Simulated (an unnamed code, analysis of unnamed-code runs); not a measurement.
# A hop of H in Li5NbO5 (C2/m), charge 0

Wanted: path and barrier of a jump of H in Li5NbO5 (C2/m) at charge 0. The case: H transfer from O to O, in a cell of 88 host atoms with 1 H put in.

Method: plane-wave PAW DFT, PBEsol; nudged elastic band between two relaxed defect structures, in the unnamed code.

## 1. The structure

The cell holds 89 atoms: 40 Li, 8 Nb, 40 O and 1 H. Cell: a = 10.448 Å, b = 10.448 Å, c = 11.553 Å, α = 107.3°, β = 107.3°, γ = 45.1°. It derives from Li5NbO5 (space group C2/m). Nearest the centre at fractional (0.497, 0.497, 0.377): H89 at 0.41 Å, O8 at 1.38 Å, O77 at 1.40 Å, Nb83 at 1.40 Å, Li69 at 1.49 Å, O42 at 2.45 Å, O64 at 2.45 Å, Li24 at 2.69 Å.

The cell's shortest repeat is 8.0 Å.

## 2. Relaxation of the start point, charge 0

The ends come first: from an unrelaxed start the top is counted from too high an energy, and the barrier comes out too low. Small random displacements break the symmetry of the ideal sites, so that the defect can distort if it gains by it. The cell holds an odd number of electrons, so the run is spin-polarised with the moment held at 1 μB.

Contents of q0_M1.start/input.yaml:

```yaml
crystal:
  lattice:
    - [9.64854378, -4.00795932, 0.00669279]
    - [9.64854378, 4.00795932, 0.00669279]
    - [-3.7205883, 0.0, 10.93780668]
  atoms:
    - { symbol: Li, position: [0.35558637, 0.35558637, 0.17163026] }
    - { symbol: Li, position: [0.3452938, 0.3452938, 0.43105463] }
    - { symbol: Li, position: [0.0, 0.0, 0.25] }
    - { symbol: Li, position: [0.1547062, 0.1547062, 0.06894537] }
    - { symbol: Li, position: [0.14441363, 0.14441363, 0.32836974] }
    - { symbol: Nb, position: [0.0, 0.0, 0.0] }
    - { symbol: O, position: [0.42680537, 0.42680537, 0.08691874] }
    - { symbol: O, position: [0.42117347, 0.42117347, 0.34089219] }
    - { symbol: O, position: [0.25, 0.25, 0.0] }
    - { symbol: O, position: [0.07882653, 0.07882653, 0.15910781] }
    - { symbol: O, position: [0.07319463, 0.07319463, 0.41308126] }
    - { symbol: Li, position: [0.35558637, 0.35558637, 0.67163026] }
    - { symbol: Li, position: [0.3452938, 0.3452938, 0.93105463] }
    - { symbol: Li, position: [0.0, 0.0, 0.75] }
    - { symbol: Li, position: [0.1547062, 0.1547062, 0.56894537] }
    - { symbol: Li, position: [0.14441363, 0.14441363, 0.82836974] }
    - { symbol: Nb, position: [0.0, 0.0, 0.5] }
    - { symbol: O, position: [0.42680537, 0.42680537, 0.58691874] }
    - { symbol: O, position: [0.42117347, 0.42117347, 0.84089219] }
    - { symbol: O, position: [0.25, 0.25, 0.5] }
    - { symbol: O, position: [0.07882653, 0.07882653, 0.65910781] }
    - { symbol: O, position: [0.07319463, 0.07319463, 0.91308126] }
    - { symbol: Li, position: [0.35558637, 0.85558637, 0.17163026] }
    - { symbol: Li, position: [0.3452938, 0.8452938, 0.43105463] }
    - { symbol: Li, position: [0.0, 0.5, 0.25] }
    - { symbol: Li, position: [0.1547062, 0.6547062, 0.06894537] }
    - { symbol: Li, position: [0.14441363, 0.64441363, 0.32836974] }
    - { symbol: Nb, position: [0.0, 0.5, 0.0] }
    - { symbol: O, position: [0.42680537, 0.92680537, 0.08691874] }
    - { symbol: O, position: [0.42117347, 0.92117347, 0.34089219] }
    - { symbol: O, position: [0.25, 0.75, 0.0] }
    - { symbol: O, position: [0.07882653, 0.57882653, 0.15910781] }
    - { symbol: O, position: [0.07319463, 0.57319463, 0.41308126] }
    - { symbol: Li, position: [0.35558637, 0.85558637, 0.67163026] }
    - { symbol: Li, position: [0.3452938, 0.8452938, 0.93105463] }
    - { symbol: Li, position: [0.0, 0.5, 0.75] }
    - { symbol: Li, position: [0.1547062, 0.6547062, 0.56894537] }
    - { symbol: Li, position: [0.14441363, 0.64441363, 0.82836974] }
    - { symbol: Nb, position: [0.0, 0.5, 0.5] }
    - { symbol: O, position: [0.42680537, 0.92680537, 0.58691874] }
    - { symbol: O, position: [0.42117347, 0.92117347, 0.84089219] }
    - { symbol: O, position: [0.25, 0.75, 0.5] }
    - { symbol: O, position: [0.07882653, 0.57882653, 0.65910781] }
    - { symbol: O, position: [0.07319463, 0.57319463, 0.91308126] }
    - { symbol: Li, position: [0.85558637, 0.35558637, 0.17163026] }
    - { symbol: Li, position: [0.8452938, 0.3452938, 0.43105463] }
    - { symbol: Li, position: [0.5, 0.0, 0.25] }
    - { symbol: Li, position: [0.6547062, 0.1547062, 0.06894537] }
    - { symbol: Li, position: [0.64441363, 0.14441363, 0.32836974] }
    - { symbol: Nb, position: [0.5, 0.0, 0.0] }
    - { symbol: O, position: [0.92680537, 0.42680537, 0.08691874] }
    - { symbol: O, position: [0.92117347, 0.42117347, 0.34089219] }
    - { symbol: O, position: [0.75, 0.25, 0.0] }
    - { symbol: O, position: [0.57882653, 0.07882653, 0.15910781] }
    - { symbol: O, position: [0.57319463, 0.07319463, 0.41308126] }
    - { symbol: Li, position: [0.85558637, 0.35558637, 0.67163026] }
    - { symbol: Li, position: [0.8452938, 0.3452938, 0.93105463] }
    - { symbol: Li, position: [0.5, 0.0, 0.75] }
    - { symbol: Li, position: [0.6547062, 0.1547062, 0.56894537] }
    - { symbol: Li, position: [0.64441363, 0.14441363, 0.82836974] }
    - { symbol: Nb, position: [0.5, 0.0, 0.5] }
    - { symbol: O, position: [0.92680537, 0.42680537, 0.58691874] }
    - { symbol: O, position: [0.92117347, 0.42117347, 0.84089219] }
    - { symbol: O, position: [0.75, 0.25, 0.5] }
    - { symbol: O, position: [0.57882653, 0.07882653, 0.65910781] }
    - { symbol: O, position: [0.57319463, 0.07319463, 0.91308126] }
    - { symbol: Li, position: [0.85558637, 0.85558637, 0.17163026] }
    - { symbol: Li, position: [0.8452938, 0.8452938, 0.43105463] }
    - { symbol: Li, position: [0.5, 0.5, 0.25] }
    - { symbol: Li, position: [0.6547062, 0.6547062, 0.06894537] }
    - { symbol: Li, position: [0.64441363, 0.64441363, 0.32836974] }
    - { symbol: Nb, position: [0.5, 0.5, 0.0] }
    - { symbol: O, position: [0.92680537, 0.92680537, 0.08691874] }
    - { symbol: O, position: [0.92117347, 0.92117347, 0.34089219] }
    - { symbol: O, position: [0.75, 0.75, 0.0] }
    - { symbol: O, position: [0.57882653, 0.57882653, 0.15910781] }
    - { symbol: O, position: [0.57319463, 0.57319463, 0.41308126] }
    - { symbol: Li, position: [0.85558637, 0.85558637, 0.67163026] }
    - { symbol: Li, position: [0.8452938, 0.8452938, 0.93105463] }
    - { symbol: Li, position: [0.5, 0.5, 0.75] }
    - { symbol: Li, position: [0.6547062, 0.6547062, 0.56894537] }
    - { symbol: Li, position: [0.64441363, 0.64441363, 0.82836974] }
    - { symbol: Nb, position: [0.5, 0.5, 0.5] }
    - { symbol: O, position: [0.92680537, 0.92680537, 0.58691874] }
    - { symbol: O, position: [0.92117347, 0.92117347, 0.84089219] }
    - { symbol: O, position: [0.75, 0.75, 0.5] }
    - { symbol: O, position: [0.57882653, 0.57882653, 0.65910781] }
    - { symbol: O, position: [0.57319463, 0.57319463, 0.91308126] }
    - { symbol: H, position: [0.518995, 0.518995, 0.387426] }
basis:
  ecutwfc: 420
  xc_grid: 2
hamiltonian:
  xc: pbesol
kpoints:
  mp_grid: { grid: [1, 1, 1], shift: [0.25, 0.25, 0.25] }
magnetization:
  spin_polarized: true
  initial_magnetization: 1
  spin_locking: { lock_magnetization: hard }
scf:
  occupations: { method: fixed }
  max_iter: 150
output:
  forces: true
relax:
  f_tol: 0.02
  max_steps: 70
  random_displacement: { amplitude: 0.03, seed: 269 }
```

The run is started by

```
$ dft run input.yaml --threads 32 --pin off --max-ram 84787MiB --backend cuda --events-out ev --progress --plain --runs-dir out --max-vram 78GiB
```

Numbers of over 12 decimals in the logs are rounded to 6 here.

What it wrote:

```text
[... repeated set-up lines and file paths are left out, and long positions are rounded to six places ...]
The last accepted step is kept in <dir> (removed where the run ends without a failure and the disk answers)
Engine: dft, aarch64-unknown-linux-gnu
Pseudopotentials: kind: paw
Pseudopotential: Li, paw, valence charge 3, recommended cutoff 420 eV (normal), Li.paw
Pseudopotential: Nb, paw, valence charge 13, recommended cutoff 420 eV (normal), Nb.paw
Pseudopotential: O, paw, valence charge 6, recommended cutoff 420 eV (normal), O.paw
Pseudopotential: H, paw, valence charge 1, recommended cutoff 420 eV (normal), H.paw
Functional definition: PBEsol
  exchange = pbesol_x
  correlation = pbesol_c
[...]
Crystal: 89 atoms, lattice volume = 846.151 Å³
Basis set: ecut = 420 eV, 16581 PW (Γ), exchange–correlation on 144×144×160 points (8 copies of the dense FFT grid, shifted against one another)
Bands: 322, of which v1, the nominal top of the filled ones, is band 233 counted from 1 (232 counted from 0)
Symmetry: 1 space group operations
k-points: 1
Non-local potential: Li, projectors of the file, l = 0: 3, l = 1: 2, l = 2: 1
Non-local potential: Nb, projectors of the file, l = 0: 3, l = 1: 2, l = 2: 2, l = 3: 1
Non-local potential: O, projectors of the file, l = 0: 2, l = 1: 2, l = 2: 1
Non-local potential: H, projectors of the file, l = 0: 2, l = 1: 1
PAW form: soft (Blöchl's): semilocal exchange-correlation on the pseudo side does not see the compensation charge
PAW frozen core: Nb, regenerated for the run's functional, and the local potential with it (the file was generated under x = pbe(κ = 0.804, μ = 0.219515), c = pbe(β = 0.066725))
PAW frozen core: O, regenerated for the run's functional, and the local potential with it (the file was generated under x = pbe(κ = 0.804, μ = 0.219515), c = pbe(β = 0.066725))
PAW one-centre angular grid: Li, 110 points (default); XC on 64 Gauss nodes
PAW one-centre angular grid: Nb, 590 points (default); XC on 64 Gauss nodes
PAW one-centre angular grid: O, 110 points (default); XC on 64 Gauss nodes
PAW one-centre angular grid: H, 110 points (default); XC on 64 Gauss nodes
Initial density: superposition of atomic densities (chi_scale 0.1, normalization cell, long waves kept (reshape's long-wave potential 0.04 eV rms))
Starting moments: Σ|m| = 1 μB on 89 of 89 sites
Initial wavefunctions: pseudopotential atomic-orbital guess
[...]
Functional: x = pbesol(κ = 0.804, μ = 0.123457), c = pbesol(β = 0.046)
SCF iter   1: F=—  HF=-66638.983152 eV  |F-HF|=—  |Δ(HF+E_count)|=         —  Δρ=3.44e-2 (↑3.39e-2 ↓3.44e-2)  dr2=5.17e1  dr2_m=2.48e-1  M=1.000 μB ∫|m|=1.037 μB  β_m=0.30  ethr=3.10e-3  ⟨swp⟩=4.0  Hψ=1794  notcnv=0  defer=162
preconditioner: auto → Resta (q_TF=auto, 2.469 Å⁻¹)  ε∞=3.7  [insulator: Δε(μ)=0.433 eV  Ē_g=13.921 eV  n_scr=206 (ndim 8)  ℏωp=22.8 eV  f_vac=0.000  ε∞_Penn≈3.7]
spin=Collinear: Resta preconditioning applied to the charge; magnetization (m = ρ↑ − ρ↓) channel mixes plain (no charge-response kernel on spin).
SCF iter   2: F=—  HF=-66630.507837 eV  |F-HF|=—  |Δ(HF+E_count)|=    8.48e0  Δρ=2.17e-2 (↑2.14e-2 ↓2.17e-2)  dr2=1.59e1  dr2_m=1.14e-1  M=1.000 μB ∫|m|=1.028 μB  β_m=0.45  ethr=3.10e-3  ⟨swp⟩=2.0  Hψ=856  notcnv=0  defer=160
[...]
SCF iter  14: F=-66627.457699 eV  HF=-66627.457699 eV  |F-HF|=6.10e-9  |Δ(HF+E_count)|=   3.82e-6  Δρ=6.25e-6 (↑6.25e-6 ↓5.39e-6)  dr2=1.04e-6  dr2_m=3.18e-8  M=1.000 μB ∫|m|=1.098 μB  ethr=1.33e-9  ⟨swp⟩=3.0  Hψ=1504  notcnv=0
SCF 1 converged in 14 iterations: F = -66627.457699 eV  dr2 = 1.04e-6
  greatest PAW one-centre occupation: 1.000 electrons in one spin orbital (limit 2), on the Li atom at site 14 (counted from 0), in its partial waves of l = 0
relax step   1: F+E_penalty+E_count = -66627.45769868 eV  Δ(F+E_penalty+E_count) = +0.000e0 eV  max|allowed force component| = 1.023e1 eV/Å  Δτ_max = 0.0000 Å  (14 SCF iters, dr2 threshold 1.00e-5 eV, accepted)
[... the SCF cycles and remarks between the steps are left out from here to the last step ...]
relax step   4: F+E_penalty+E_count = -66630.90153114 eV  Δ(F+E_penalty+E_count) = -1.359e-1 eV  max|allowed force component| = 6.766e-1 eV/Å  Δτ_max = 0.0824 Å  (10 SCF iters, dr2 threshold 5.80e-5 eV, accepted)
relax step   9: F+E_penalty+E_count = -66631.11705610 eV  Δ(F+E_penalty+E_count) = -1.991e-2 eV  max|allowed force component| = 3.459e-1 eV/Å  Δτ_max = 0.1947 Å  (8 SCF iters, dr2 threshold 4.81e-5 eV, accepted)
relax step  14: F+E_penalty+E_count = -66631.18317235 eV  Δ(F+E_penalty+E_count) = -8.041e-3 eV  max|allowed force component| = 2.251e-1 eV/Å  Δτ_max = 0.0501 Å  (8 SCF iters, dr2 threshold 4.20e-5 eV, accepted)
relax step  19: F+E_penalty+E_count = -66631.30303931 eV  Δ(F+E_penalty+E_count) = +5.096e-2 eV  max|allowed force component| = 6.270e-1 eV/Å  Δτ_max = 0.2000 Å  (12 SCF iters, dr2 threshold 1.52e-5 eV, rejected (line search))
[...]
SCF 22 converged in 11 iterations: F = -66631.462511 eV  dr2 = 4.02e-8
[...]
relax step  24: F+E_penalty+E_count = -66631.47678032 eV  Δ(F+E_penalty+E_count) = -3.368e-3 eV  max|allowed force component| = 2.014e-1 eV/Å  Δτ_max = 0.0254 Å  (8 SCF iters, dr2 threshold 1.62e-6 eV, accepted)
[...]
SCF 27 converged in 7 iterations: F = -66631.479871 eV  dr2 = 2.95e-8
[...]
- { symbol: O, position: [0.073364, 0.564656, 0.410515] }
    - { symbol: Li, position: [0.358283, 0.853037, 0.672430] }
    - { symbol: Li, position: [0.342664, 0.850421, 0.929099] }
    - { symbol: Li, position: [-0.000923, 0.495396, 0.751880] }
    - { symbol: Li, position: [0.152491, 0.651739, 0.567772] }
    - { symbol: Li, position: [0.141001, 0.649066, 0.831540] }
    - { symbol: Nb, position: [-0.003280, 0.498278, 0.501877] }
    - { symbol: O, position: [0.429944, 0.922180, 0.587114] }
    - { symbol: O, position: [0.421596, 0.920327, 0.839934] }
    - { symbol: O, position: [0.252107, 0.737762, 0.491274] }
    - { symbol: O, position: [0.073749, 0.576238, 0.658332] }
    - { symbol: O, position: [0.070171, 0.573573, 0.913508] }
    - { symbol: Li, position: [0.851381, 0.361553, 0.176231] }
    - { symbol: Li, position: [0.877630, 0.304671, 0.446291] }
    - { symbol: Li, position: [0.494518, 0.006421, 0.250529] }
    - { symbol: Li, position: [0.651865, 0.158425, 0.068788] }
    - { symbol: Li, position: [0.650112, 0.143120, 0.332178] }
    - { symbol: Nb, position: [0.487313, 0.012964, 0.000597] }
    - { symbol: O, position: [0.924119, 0.429842, 0.090833] }
    - { symbol: O, position: [0.894555, 0.423562, 0.346995] }
    - { symbol: O, position: [0.738664, 0.247948, -0.003998] }
    - { symbol: O, position: [0.576299, 0.079758, 0.158424] }
    - { symbol: O, position: [0.572909, 0.074826, 0.414396] }
    - { symbol: Li, position: [0.858158, 0.351308, 0.675045] }
    - { symbol: Li, position: [0.843124, 0.349160, 0.931725] }
    - { symbol: Li, position: [0.499295, -0.003014, 0.750575] }
    - { symbol: Li, position: [0.660011, 0.148356, 0.569399] }
    - { symbol: Li, position: [0.642260, 0.148490, 0.831375] }
    - { symbol: Nb, position: [0.498330, 0.002353, 0.500647] }
    - { symbol: O, position: [0.928674, 0.421735, 0.591795] }
    - { symbol: O, position: [0.919282, 0.420637, 0.841943] }
    - { symbol: O, position: [0.753980, 0.241784, 0.493008] }
    - { symbol: O, position: [0.573624, 0.080371, 0.659184] }
    - { symbol: O, position: [0.569784, 0.074920, 0.913504] }
    - { symbol: Li, position: [0.854029, 0.859517, 0.174633] }
    - { symbol: Li, position: [0.845224, 0.843344, 0.430663] }
    - { symbol: Li, position: [0.492577, 0.500107, 0.248990] }
    - { symbol: Li, position: [0.650717, 0.659917, 0.065888] }
    - { symbol: Li, position: [0.636793, 0.679117, 0.319405] }
    - { symbol: Nb, position: [0.487192, 0.514134, 0.001583] }
    - { symbol: O, position: [0.924481, 0.928232, 0.088524] }
    - { symbol: O, position: [0.921656, 0.916860, 0.340422] }
    - { symbol: O, position: [0.741045, 0.746833, -0.001526] }
    - { symbol: O, position: [0.573017, 0.585628, 0.157004] }
    - { symbol: O, position: [0.579021, 0.575099, 0.405358] }
    - { symbol: Li, position: [0.855423, 0.856539, 0.675301] }
    - { symbol: Li, position: [0.842574, 0.850652, 0.930791] }
    - { symbol: Li, position: [0.496920, 0.496815, 0.753071] }
    - { symbol: Li, position: [0.654621, 0.655479, 0.569730] }
    - { symbol: Li, position: [0.642500, 0.646195, 0.829234] }
    - { symbol: Nb, position: [0.504317, 0.488577, 0.504990] }
    - { symbol: O, position: [0.928296, 0.918755, 0.589535] }
    - { symbol: O, position: [0.917294, 0.922560, 0.841120] }
    - { symbol: O, position: [0.742256, 0.745451, 0.488225] }
    - { symbol: O, position: [0.579258, 0.576435, 0.657745] }
    - { symbol: O, position: [0.570203, 0.573765, 0.912393] }
    - { symbol: H, position: [0.699758, 0.505607, 0.377665] }
```

Run time: 23 s. Hardware: 1 × NVIDIA GB200 with 32 threads of Arm Neoverse V2, shared host; peak memory 1.4 GiB.

The steps of the relaxation:

```tsv
step	energy less that of the first step (eV)	largest force component (eV/Å)
1	0.0000	10.2312
5	-3.5216	0.2388
9	-3.6594	0.3459
13	-3.7174	0.2891
17	-3.8093	1.6915
21	-3.9895	0.1066
25	-4.0214	0.0366
27	-4.0222	0.0172
```

The atoms that moved most (Å, from the sites as typed, ahead of the random displacement, the mean shift of all atoms taken out):

```tsv
atom	dx	dy	dz	length
H89	1.652	-0.775	-0.105	1.828
Li46	-0.136	-0.290	0.167	0.361
Li71	0.295	0.172	-0.097	0.356
O52	-0.256	0.119	0.067	0.290
O20	-0.127	0.020	-0.145	0.194
O86	-0.074	0.016	-0.128	0.149
O31	-0.125	0.037	-0.054	0.141
O9	-0.128	0.030	-0.030	0.134
```

Neighbours of H89 at the end:

```tsv
atom	distance (Å)
O77	1.015
O52	1.670
Li71	1.718
Li46	1.760
Li69	2.261
Li81	2.262
O76	2.579
Li45	2.633
```

This step gave:

| Item | Value |
| --- | --- |
| free energy | -66631.4799 eV |
| total moment | 1 μB |
| integral of the absolute spin density | 1.160 μB |
| spin contamination | 0.002019 |
| r.m.s. move of the farther half of the atoms | 0.05974 Å |
| largest move from the ideal geometry of this structure, a common shift of the far atoms taken out | 1.852 Å |

The relaxation gained 4.022 eV and ended with a largest force component of 0.017 eV/Å.

(Continued in part 2 of 3.)

[Logs are printed without paths, hosts, clocks, repeated set-up lines and the standing remarks that a program may print on its own settings, such as how far it seeks lower states.]

[Hosts, paths, dates, database ids (printed as entryN), source tags and the programs' standing remarks are cut or masked in the printed files.]
